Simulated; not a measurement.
# Si2As4W (MoSi2N4-type monolayer): band gap by G0W0 on LDA

Aim: the quasiparticle gap of Si2As4W (MoSi2N4-type monolayer), starting from LDA.

Main program and level: unnamed code; LDA, then G0W0 on it, plane waves, PAW.

## 1. Starting point

The cell holds 7 atoms: 1 W, 4 As and 2 Si. Its edges and angles: a = 3.797 Å, b = 3.797 Å, c = 45.900 Å, α = 90.0°, β = 90.0°, γ = 120.0°. Vacuum lies along c.

The start is a generated structure, not a measured one. Spin-orbit coupling is left out unless a step names it. The Coulomb interaction is cut off across the vacuum.

## 2. Relaxing the structure

A relaxation at this level of theory: leftover forces would pass straight into the levels.

This step: DFT, LDA, plane waves, PAW; PAW set soft_1.

File input.yaml:

```yaml
crystal:
  lattice:
    - [3.7970499, 0.0, 0.0]
    - [-1.89852495, 3.2883416728, 0.0]
    - [0.0, 0.0, 45.9]
  atoms:
    - { symbol: W, position: [0.0, 0.0, 0.5] }
    - { symbol: As, position: [0.3333333333, 0.6666666667, 0.5390766797] }
    - { symbol: As, position: [0.3333333333, 0.6666666667, 0.4609233203] }
    - { symbol: Si, position: [0.3333333333, 0.6666666667, 0.5886365926] }
    - { symbol: Si, position: [0.3333333333, 0.6666666667, 0.4113634074] }
    - { symbol: As, position: [0.6666666667, 0.3333333333, 0.6018682308] }
    - { symbol: As, position: [0.6666666667, 0.3333333333, 0.3981317692] }
  periodic: [true, true, false]
kpoints:
  mp_grid: { grid: [6, 6, 1] }
hamiltonian:
  xc: lda
  pseudopotentials: { kind: paw, paw: { folder: soft_1 }, xc_functional: pbe }
scf:
  occupations: { method: fermi_dirac, width: 0.02 }
relax:
  f_tol: 0.01
  max_steps: 100
  cell: {}
```

Launch:

```bash
dft run input.yaml --threads 4 --pin off --max-ram 17510MiB --backend cpu --events-out ev --progress --plain --runs-dir out
```

Numbers of over 12 decimals in the logs are rounded to 6 here.

The log of the run:

```text
Engine: dft, aarch64-unknown-linux-gnu
Pseudopotentials: kind: paw
Pseudopotential: W, paw, valence charge 14, recommended cutoff 420 eV (normal), soft_1/W.paw
Pseudopotential: As, paw, valence charge 15, recommended cutoff 420 eV (normal), soft_1/As.paw
Pseudopotential: Si, paw, valence charge 4, recommended cutoff 420 eV (normal), soft_1/Si.paw
Functional definition: SPW92
  exchange = slater_x
  correlation = pw_c
Crystal: 7 atoms, lattice volume = 573.107 Å³
Basis set: ecut = 420 eV, 11205 PW (Γ)
Bands: 50, of which v1, the nominal top of the filled ones, is band 41 counted from 1 (40 counted from 0)
Symmetry: 12 space group operations
Space group: P-6m2 (ITA 187), of the structure as read, at distance tolerance 8.3e-5 Å
k-points: 7 of 36 (time reversal used)
Non-local potential: W, projectors of the file, l = 0: 3, l = 1: 2, l = 2: 2, l = 3: 1
Non-local potential: As, projectors of the file, l = 0: 2, l = 1: 2, l = 2: 3, l = 3: 1
Non-local potential: Si, projectors of the file, l = 0: 2, l = 1: 2, l = 2: 1
PAW form: soft (Blöchl's): semilocal exchange-correlation on the pseudo side does not see the compensation charge
PAW frozen core: W, regenerated for the run's functional, and the local potential with it (the file was generated under x = pbe(κ = 0.804, μ = 0.219515), c = pbe(β = 0.066725))
PAW frozen core: As, regenerated for the run's functional, and the local potential with it (the file was generated under x = pbe(κ = 0.804, μ = 0.219515), c = pbe(β = 0.066725))
PAW frozen core: Si, regenerated for the run's functional, and the local potential with it (the file was generated under x = pbe(κ = 0.804, μ = 0.219515), c = pbe(β = 0.066725))
PAW one-centre angular grid: W, 590 points (default); XC on 64 Gauss nodes
PAW one-centre angular grid: As, 590 points (default); XC on 64 Gauss nodes
PAW one-centre angular grid: Si, 110 points (default); XC on 64 Gauss nodes
Initial density: superposition of atomic densities (neutral atoms: chi_scale 0, normalization atom)
Initial wavefunctions: pseudopotential atomic-orbital guess
Functional: x = slater, c = lda
SCF iter   1: F=—  HF=-30440.098687 eV  |F-HF|=—  |Δ(HF+E_count)|=         —  Δρ=2.04e-2  dr2=3.89e0  ethr=3.10e-3  ⟨swp⟩=12.7  Hψ=1898  notcnv=0  defer=1
preconditioner: auto → LDOS  [insulator: Δε(μ)=0.081 eV  Ē_g=7.892 eV  σ=0.020 eV  W_gap=0.75  n_scr=70 (ndim 8)  ℏωp=9.0 eV  f_vac=0.707  D(μ)=1.75/eV (n_scr^D=10)  ε∞_Penn≈2.3  β→1.0]
SCF iter   2: F=—  HF=-30439.577550 eV  |F-HF|=—  |Δ(HF+E_count)|=   5.21e-1  Δρ=1.38e-2  dr2=2.78e0  ethr=3.10e-3  ⟨swp⟩=4.0  Hψ=857  notcnv=0  defer=15
SCF iter   3: F=—  HF=-30439.203764 eV  |F-HF|=—  |Δ(HF+E_count)|=   3.74e-1  Δρ=4.66e-3  dr2=3.47e-1  ethr=3.10e-3  ⟨swp⟩=3.7  Hψ=612  notcnv=0  defer=15
SCF iter   4: F=—  HF=-30439.144986 eV  |F-HF|=—  |Δ(HF+E_count)|=   5.88e-2  Δρ=1.19e-3  dr2=2.88e-2  ethr=4.23e-4  ⟨swp⟩=3.6  Hψ=620  notcnv=0  defer=17
SCF iter   5: F=—  HF=-30439.138942 eV  |F-HF|=—  |Δ(HF+E_count)|=   6.04e-3  Δρ=4.93e-4  dr2=3.56e-3  ethr=3.51e-5  ⟨swp⟩=3.1  Hψ=588  notcnv=0  defer=17
SCF iter   6: F=—  HF=-30439.138564 eV  |F-HF|=—  |Δ(HF+E_count)|=   3.78e-4  Δρ=1.38e-4  dr2=2.14e-4  ethr=4.35e-6  ⟨swp⟩=3.1  Hψ=604  notcnv=0  defer=17
SCF iter   7: F=—  HF=-30439.138566 eV  |F-HF|=—  |Δ(HF+E_count)|=   1.52e-6  Δρ=4.82e-5  dr2=1.08e-4  ethr=2.62e-7  ⟨swp⟩=3.0  Hψ=677  notcnv=0  defer=17
SCF iter   8: F=—  HF=-30439.138571 eV  |F-HF|=—  |Δ(HF+E_count)|=   5.16e-6  Δρ=2.90e-5  dr2=1.02e-5  ethr=1.32e-7  ⟨swp⟩=2.0  Hψ=380  notcnv=0  defer=17
SCF iter   9: F=—  HF=-30439.138625 eV  |F-HF|=—  |Δ(HF+E_count)|=   5.39e-5  Δρ=1.05e-5  dr2=1.55e-6  ethr=1.24e-8  ⟨swp⟩=3.7  Hψ=682  notcnv=0  defer=17
SCF iter  10: F=—  HF=-30439.138625 eV  |F-HF|=—  |Δ(HF+E_count)|=   3.36e-7  Δρ=3.24e-6  dr2=2.12e-7  ethr=1.89e-9  ⟨swp⟩=3.7  Hψ=702  notcnv=0  defer=17
SCF iter  11: F=-30439.138625 eV  HF=-30439.138625 eV  |F-HF|=2.13e-8  |Δ(HF+E_count)|=   3.19e-8  Δρ=9.03e-7  dr2=2.75e-8  ethr=1.22e-10  ⟨swp⟩=6.3  Hψ=1397  notcnv=0
SCF 1 converged in 11 iterations: F = -30439.138625 eV  dr2 = 2.75e-8
  greatest PAW one-centre occupation: 0.999 electrons in one spin orbital (limit 2), on the As atom at site 2 (counted from 0), in its partial waves of l = 2
relax step   1: F+E_penalty+E_count = -30439.13862498 eV  Δ(F+E_penalty+E_count) = +0.000e0 eV  max|allowed force component| = 4.455e0 eV/Å  Δτ_max = 0.0000 Å  P = -11.057 N/m  Ω = 573.107 Å³  fix = [c, alpha, beta]  reactions: c -0.000 N/m  (11 SCF iters, dr2 threshold 1.00e-7 eV, accepted)
[... from here on, the SCF cycles and remarks between the steps are left out ...]
relax step   2: F+E_penalty+E_count = -30441.20795033 eV  Δ(F+E_penalty+E_count) = -2.069e0 eV  max|allowed force component| = 2.194e0 eV/Å  Δτ_max = 0.1947 Å  P = -11.319 N/m  Ω = 562.558 Å³  energy of the carried Pulay correction = +4.619e-4 eV  fix = [c, alpha, beta]  reactions: c -0.000 N/m  (9 SCF iters, dr2 threshold 7.00e-7 eV, accepted)
relax step   3: F+E_penalty+E_count = -30442.46331184 eV  Δ(F+E_penalty+E_count) = -1.255e0 eV  max|allowed force component| = 9.027e-1 eV/Å  Δτ_max = 0.1960 Å  P = -7.376 N/m  Ω = 531.849 Å³  energy of the carried Pulay correction = +1.857e-3 eV  fix = [c, alpha, beta]  reactions: c -0.000 N/m  (9 SCF iters, dr2 threshold 7.00e-7 eV, accepted)
relax step   4: F+E_penalty+E_count = -30442.71694515 eV  Δ(F+E_penalty+E_count) = -2.536e-1 eV  max|allowed force component| = 2.022e-1 eV/Å  Δτ_max = 0.0809 Å  P = -0.739 N/m  Ω = 502.864 Å³  energy of the carried Pulay correction = +3.247e-3 eV  fix = [c, alpha, beta]  reactions: c -0.000 N/m  (8 SCF iters, dr2 threshold 7.00e-7 eV, accepted)
relax step   5: F+E_penalty+E_count = -30442.72393504 eV  Δ(F+E_penalty+E_count) = -6.990e-3 eV  max|allowed force component| = 9.762e-2 eV/Å  Δτ_max = 0.0414 Å  P = +0.405 N/m  Ω = 501.159 Å³  energy of the carried Pulay correction = +3.331e-3 eV  fix = [c, alpha, beta]  reactions: c +0.000 N/m  (7 SCF iters, dr2 threshold 7.00e-7 eV, accepted)
relax step   6: F+E_penalty+E_count = -30442.72482346 eV  Δ(F+E_penalty+E_count) = -8.884e-4 eV  max|allowed force component| = 1.744e-2 eV/Å  Δτ_max = 0.0121 Å  P = +0.044 N/m  Ω = 501.153 Å³  energy of the carried Pulay correction = +3.331e-3 eV  fix = [c, alpha, beta]  reactions: c +0.000 N/m  (6 SCF iters, dr2 threshold 5.96e-7 eV, accepted)
relax step   7: F+E_penalty+E_count = -30442.72485484 eV  Δ(F+E_penalty+E_count) = -3.137e-5 eV  max|allowed force component| = 1.593e-3 eV/Å  Δτ_max = 0.0022 Å  P = +0.010 N/m  Ω = 501.400 Å³  energy of the carried Pulay correction = +3.319e-3 eV  fix = [c, alpha, beta]  reactions: c +0.000 N/m  (6 SCF iters, dr2 threshold 1.90e-8 eV, accepted)
relax step   8: F+E_penalty+E_count = -30442.72234790 eV  Δ(F+E_penalty+E_count) = +2.507e-3 eV  max|allowed force component| = 1.554e-3 eV/Å  Δτ_max = 0.0000 Å  P = -0.007 N/m  Ω = 501.400 Å³  fix = [c, alpha, beta]  reactions: c -0.000 N/m  stress off target by 7.23e-3 N/m on what of the cell is left free  SCF on the basis re-selected at this cell (its energy is not comparable with the rows above)  (7 SCF iters)
basis re-selected at this cell: Δ(F+E_penalty+E_count) = +2.507e-3 eV, ΔP = -0.017 N/m vs the last step (what re-selecting the basis moved, of the pressure what is left beyond the Pulay correction that the steps carried, after the strain that the cell walked since its last selection, with what the two solves' SCF thresholds leave and, on support functions, any second-order correction that the steps lacked; it is no measure of the basis error at this ecutwfc). The dense FFT grid was sized anew with the basis: this SCF ran on 24×24×320 points, the steps before it on 27×27×320, so part of this shift can come from that change (see relax.cell in the input reference). [rest of the remark cut]
SCF converged after 7 iterations
Free energy (F): -30442.722348 eV
Harris-Foulkes:  -30442.722348 eV  (|F-HF|=3.17e-10)
Internal energy: -30442.722348 eV  (E = F + TS)
E sigma→0 (E₀):  -30442.722348 eV
Entropy (-TS):   -0.000000 eV (-0.000 meV/atom)
Fermi energy:    -4.625447 eV
--- Per-component energies (eV) ---
  E_band       = -2388.013912
  E_kinetic    = 901.799026
  E_local      = -434526.001088  (includes V_loc(G=0)·N_el)
  E_nonlocal   = -1528.786978
  E_hartree    = 217018.660393
  E_xc         = -660.768170
  E_vxc        = -626.254271  (∫ρ·V_xc dr)
  E_paw        = -17024.580793  (= ΣΔE_a)
  E_vpaw       = -646.091352  (= ΣTr[D̂ρ^β])
  E_aug_tail   = 0.000184  (compensation charges beyond the density's cutoff)
  E_ewald      = 205368.202252
  E_core_change = 8.752827  (= ΣΔE_core)
  E_smearing   = -0.000000  (= −TS)
  E_closure    = 0.000000  (closes the sum)
  Σ components = -30442.722348   (vs F -30442.722348, Δ=0.00e0)
--- Forces (eV/Å), atoms counted from 1 ---
  atom   1  W      0.00000000     0.00000000     0.00000000
  atom   2  As     0.00000000    -0.00000000     0.00020416
  atom   3  As     0.00000000    -0.00000000    -0.00020416
  atom   4  Si     0.00000000     0.00000000    -0.00155354
  atom   5  Si    -0.00000000     0.00000000     0.00155354
  atom   6  As    -0.00000000     0.00000000     0.00073786
  atom   7  As    -0.00000000     0.00000000    -0.00073786
  max |Σ_I F_I| component: 3.95e-17 eV/Å
--- 2D stress c σ (N/m, compression-positive) ---
       -0.007227       0.000000       0.000000
        0.000000      -0.007227       0.000000
        0.000000       0.000000       0.000000
  P = ½ c Tr σ = -0.0072 N/m
--- Relaxed structure (7 steps of the walk, 7 accepted, 1 SCFs on fresh bases) ---
  F+E_penalty+E_count = -30442.72234790 eV   max|allowed force component| = 1.554e-3 eV/Å   (the final SCF, on the basis selected at the relaxed cell)
  cell:  # Å, volume = 501.3997 Å³
    - [3.551570, 0.0, 0.0]
    - [-1.775785, 3.075750, 0.0]
    - [0.0, 0.0, 45.9]
  atoms:
    - { symbol: W, position: [-4.758098676895717e-17, -5.286776307823465e-17, 0.500000] }
    - { symbol: As, position: [0.333333, 0.666667, 0.532183] }
    - { symbol: As, position: [0.333333, 0.666667, 0.467817] }
    - { symbol: Si, position: [0.333333, 0.666667, 0.582664] }
    - { symbol: Si, position: [0.333333, 0.666667, 0.417336] }
    - { symbol: As, position: [0.666667, 0.333333, 0.606648] }
    - { symbol: As, position: [0.666667, 0.333333, 0.393352] }
```

It took 38 s on 4 threads of Arm Neoverse V1, shared host; peak memory 0.95 GiB.

Step by step:

```tsv
step	energy less that of the first step (eV)	largest force component (eV/Å)	volume (Å³)
1	0.0000	4.4550	573.11
2	-2.0693	2.1943	562.56
3	-3.3247	0.9027	531.85
4	-3.5783	0.2022	502.86
5	-3.5853	0.0976	501.16
6	-3.5862	0.0174	501.15
7	-3.5862	0.0016	501.40
8*	-3.5837	0.0016	501.40
```

Relaxation steps marked * repeat the geometry before them on a plane-wave basis chosen anew for their cell, so energy and pressure can jump there.

Forces are held to the 12 operations that the run works with; a distortion that breaks them can't arise in this run.

```tsv
cell as run	before	after	change
a (Å)	3.797	3.552	-6.5 %
b (Å)	3.797	3.552	-6.5 %
```

The atoms that moved most (Å, along periodic axes as changes of fractional coordinates times the final cell, across vacuum about the mean position):

```tsv
atom	dx	dy	dz	length
As2	0.000	0.000	-0.316	0.316
As3	0.000	0.000	0.316	0.316
Si4	0.000	0.000	-0.274	0.274
Si5	0.000	0.000	0.274	0.274
As7	0.000	0.000	-0.219	0.219
As6	0.000	0.000	0.219	0.219
```

## 3. The LDA band structure

Levels along a band path, at the cheap level, show where the edges lie and whether the meshes to come will hold them.

The cell differs from the one that the last finished run ended in (c 45.900 → 42.800 Å).

File input.yaml:

```yaml
crystal:
  lattice:
    - [3.5515699494, 0.0, 0.0]
    - [-1.7757849747, 3.0757497995, 0.0]
    - [0.0, 0.0, 42.8]
  atoms:
    - { symbol: W, position: [0.0, 0.0, 0.5] }
    - { symbol: As, position: [0.3333333333, 0.6666666667, 0.5345136757] }
    - { symbol: As, position: [0.3333333333, 0.6666666667, 0.4654863243] }
    - { symbol: Si, position: [0.3333333333, 0.6666666667, 0.5886517272] }
    - { symbol: Si, position: [0.3333333333, 0.6666666667, 0.4113482728] }
    - { symbol: As, position: [0.6666666667, 0.3333333333, 0.6143724848] }
    - { symbol: As, position: [0.6666666667, 0.3333333333, 0.3856275152] }
  periodic: [true, true, false]
kpoints:
  mp_grid: { grid: [6, 6, 1] }
  band_path:
    path:
      - [0, 0, 0]
      - [0.5, 0, 0]
      - [0.3333333333333, 0.3333333333333, 0]
      - [0, 0, 0]
    npoints: 10
hamiltonian:
  xc: lda
  pseudopotentials: { kind: paw, paw: { folder: soft_1 }, xc_functional: pbe }
scf:
  occupations: { method: fermi_dirac, width: 0.02 }
  n_extra_bands: 6
output:
  eigenvalues: true
  forces: true
  stress: true
  write_density: true
  write_potential: true
  elf: true
  volumetric_format: npy
```

The log of the run:

```text
[...]
Crystal: 7 atoms, lattice volume = 467.536 Å³
Basis set: ecut = 420 eV, 9017 PW (Γ)
Bands: 47, of which v1, the nominal top of the filled ones, is band 41 counted from 1 (40 counted from 0)
Symmetry: 12 space group operations
[...]
k-points: 7 of 36 (time reversal used)
[...]
SCF iter   1: F=—  HF=-30443.667260 eV  |F-HF|=—  |Δ(HF+E_count)|=         —  Δρ=2.19e-2  dr2=3.68e0  ethr=3.10e-3  ⟨swp⟩=12.7  Hψ=1851  notcnv=0
[...]
SCF iter  10: F=-30442.722323 eV  HF=-30442.722323 eV  |F-HF|=1.98e-9  |Δ(HF+E_count)|=   7.14e-8  Δρ=1.77e-6  dr2=3.61e-8  ethr=1.22e-10  ⟨swp⟩=25.4  Hψ=3731  notcnv=0
SCF 1 converged in 10 iterations: F = -30442.722323 eV  dr2 = 3.61e-8
[...]
NSCF: frozen V_eff on 31 k-points
WARN: The output density's exchange-correlation potential varies sharply where the density is thin. Do not read a vacuum level from v_tot or v_xc, or from such a field of the output density. On a cell that repeats whose density bears no net charge and no dipole along the vacuum's axis use v_es (v_loc + v_h of the components); under efield.dipole_correction with no amplitude use v_es + v_field, which holds any externa [...]
SCF converged after 10 iterations
Free energy (F): -30442.722323 eV
[...]
Internal energy: -30442.722323 eV  (E = F + TS)
E sigma→0 (E₀):  -30442.722323 eV
Entropy (-TS):   -0.000000 eV (-0.000 meV/atom)
Fermi energy:    -4.626068 eV
[...]
--- Forces (eV/Å), atoms counted from 1 ---
  atom   1  W      0.00000000     0.00000000     0.00000000
  atom   2  As     0.00000000    -0.00000000     0.00017549
  atom   3  As     0.00000000    -0.00000000    -0.00017549
  atom   4  Si     0.00000000     0.00000000    -0.00160875
  atom   5  Si    -0.00000000     0.00000000     0.00160875
  atom   6  As    -0.00000000     0.00000000     0.00043752
  atom   7  As    -0.00000000     0.00000000    -0.00043752
  max |Σ_I F_I| component: 5.54e-17 eV/Å
--- 2D stress c σ (N/m, compression-positive) ---
       -0.007184       0.000000       0.000000
        0.000000      -0.007184       0.000000
        0.000000       0.000000       0.000000
  P = ½ c Tr σ = -0.0072 N/m
--- Band table (eV; the first three rows and the last of 7) ---
  k-point 0: bands = [... 37 lower, -5.7096, -5.6639, -5.6639, -5.2578, -2.4191, -2.4075, -2.1876, -2.1876, ... 2 higher]
  k-point 1: bands = [... 37 lower, -6.3586, -6.2444, -6.0934, -5.4426, -3.0928, -2.9525, -2.1158, -2.1080, ... 2 higher]
  k-point 2: bands = [... 37 lower, -7.0181, -6.4216, -6.3120, -5.9974, -3.6856, -3.4977, -3.3413, -2.8689, ... 2 higher]
  k-point 6: bands = [... 37 lower, -7.1699, -6.9768, -6.9067, -4.8774, -4.3747, -3.8128, -2.9287, -2.7032, ... 2 higher]
```

Run time: 15 s. Hardware: 4 threads; peak memory 1 GiB; 59 s of CPU time.

Numbers from this step:

- filled bands: 41
- gap: 0.5027 eV
- valence top at: K
- conduction bottom at: K
- least direct gap: 0.5027 eV
- cell height: 42.80 Å
- thickness between outer atoms: 9.790 Å
- ionisation potential (top face): 4.877 eV
- electron affinity (top face): 4.375 eV

The gap is direct, at (0.333, 0.333, 0.000).

Electronic bands along the path, in eV, zero at the top of the highest nominally filled band:

```tsv
point	band 38	band 39	band 40	band 41	band 42	band 43	band 44	band 45
Γ	-0.83	-0.79	-0.79	-0.38	2.46	2.47	2.69	2.69
halfway	-1.79	-1.76	-1.43	-0.91	1.51	1.66	1.99	2.40
M	-2.44	-1.53	-1.17	-0.86	1.23	1.26	1.34	1.41
halfway	-2.53	-2.28	-1.61	-0.41	0.85	1.24	1.58	2.42
K	-2.29	-2.10	-2.03	0.00	0.50	1.06	1.95	2.17
halfway	-2.14	-1.97	-1.28	-0.96	1.58	1.81	2.26	2.78
Γ	-0.83	-0.79	-0.79	-0.38	2.46	2.47	2.69	2.69
```

Valence density in the ca plane at fractional y = 0.667, with atoms of As and Si within 0.2 Å of it. It is the smooth field of the valence electrons, not physical close to the nuclei.

Ten steps, logarithmic in the rise over the least value, from '0' (0 e/Å³) to '9' (36 e/Å³), each cell a mean:
```
00000000000000000001111100000001111111000000
00000000000000000001111100000000111110000000
00000000000000000000111100000011111111100000
00000000000000000000111111011122111112211111
00000000000000000000011111112564211124642111
00000000000000000000011001224897211138973221
00000000000000000000011111123786211137862211
00000000000000000000011111111332111122321111
00000000000000000000111110000111111111110000
```
Columns run along c (16.0 Å, from fractional 0.21 to 0.59 of the cell), rows up along a (3.6 Å). Atoms in or near the plane, at fractional coordinates: As at (0.53, 0.33), As at (0.47, 0.33), Si at (0.41, 0.33).

ELF in the ca plane at fractional y = 0.667, with atoms of As and Si within 0.2 Å of it. It is the smooth field of the valence electrons, not physical close to the nuclei.

Ten even steps from '0' (0.00) to '9' (0.90), each cell a mean:
```
00000000000000024677666642112343222223431112
00000000000000125777665531001222122112221002
00000000000000013566667753223565322246653224
00000000000000001234578876566677632467766656
00000000000000000012366546986435642465357886
00000000000000000001243447995102532451026996
00000000000000000001354447986213532453137996
00000000000000000113478766776667642477666776
00000000000000012355678864345677522357765345
```
Columns run along c (16.0 Å, from fractional 0.21 to 0.59 of the cell), rows up along a (3.6 Å). Atoms in or near the plane, at fractional coordinates: As at (0.53, 0.33), As at (0.47, 0.33), Si at (0.41, 0.33).

(Part 1 of 2 ends here.)

[Paths, hosts, dates, memory and timing lines, banners, echoed tables and standing remarks are left out of the program output.]

[Logs are printed without paths, hosts, clocks, repeated set-up lines and the standing remarks that a program may print on its own settings, such as how far it seeks lower states.]

[Runs of the session that timed out or met a known fault of the program may be left out.]

[Cells called generated may have been cut or substituted from an entry of the Crystallography Open Database or the Materials Project.]

[Hosts, paths, dates, database ids (printed as entryN), source tags and the programs' standing remarks are cut or masked in the printed files.]
